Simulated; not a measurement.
## Pd(110): dipole of the cell against applied field, fitted and tested on a withheld row

System: Pd(110), 7 Pd in the cell. Cell as run: a = 3.890, b = 2.751, c = 26.252 Å, angles 90.0, 90.0, 90.0°, 7 atoms. From the study “How Pd(110) screens a field”.

Method: plane-wave DFT, PBE, built-in PAW; screening of a field by a metal slab. The program's warnings: xc potential rough in thin density. The atoms are held at bulk positions with the tabulated experimental lattice constant.

Results; the value marked ? is withheld:

```csv
applied field (V/Å),dipole of the cell (e·Å)
-0.2,-0.1310
-0.1,-0.0655
-0.05,-0.0327
0,0.0000
0.05,0.0327
0.1,0.0655
0.2,0.1310
0.4,?
```

Fit the rows given and predict the dipole of the cell at applied field = 0.4 V/Å.

**Law.** In a weak field the induced dipole is proportional to the field, so the points should lie on a straight line whose intercept is the permanent dipole. In symbols, p = c0 + c1 F, with dipole of the cell in e·Å.

**Fit.** Least squares on 7 rows: the means are -3.9651e-18 for F and 0 for the value; the sums about the means are Sxx = 0.105 and Sxy = 0.06877. So c1 = Sxy/Sxx = 0.654952 and c0 = 0 − c1 × (-3.9651e-18) = 0.

```csv
applied field (V/Å),computed,fit,computed − fit
-0.2,-0.1310,-0.13099,-0.00001
-0.1,-0.0655,-0.06550,0.00000
-0.05,-0.0327,-0.03275,0.00005
0,0.0000,0.00000,0.00000
0.05,0.0327,0.03275,-0.00005
0.1,0.0655,0.06550,0.00000
0.2,0.1310,0.13099,0.00001
```

The slope, 0.655 e Å²/V, is the response of the cell; times 14.40 eV Å it is a polarisability volume α of 9.43 Å³. Over the cell's area of 10.7 Å², 4πα/A = 11.1 Å, which in a slab model is d (1 − 1/ε).

**Prediction.** At applied field = 0.4 V/Å the law predicts 0.26198 e·Å. The computed value is 0.2622 e·Å, 0.00022 above the prediction (0.1 % of it). The row lies beyond the fitted rows, so this is an extrapolation. The miss is 8.4 times the rms residual of the fit, 0.00003.

Measured cost of this study's runs, whether or not they are used above (SCF, PBE, Pd, 7 atoms, k-mesh 14×18×1, cutoff 420 eV): 8 runs, 2.3 to 2.6 min each, on 4 threads of Arm Neoverse N1, shared host.

[Logs are printed without paths, hosts, clocks, repeated set-up lines and the standing remarks that a program may print on its own settings, such as how far it seeks lower states.]

[Hosts, paths, dates, database ids (printed as entryN), source tags and the programs' standing remarks are cut or masked in the printed files.]

[Maps of the electrostatic potential energy from the program leave out the sawtooth potential of an applied field or a dipole correction, so their vacuum need not be flat; planar profiles and work functions include it.]
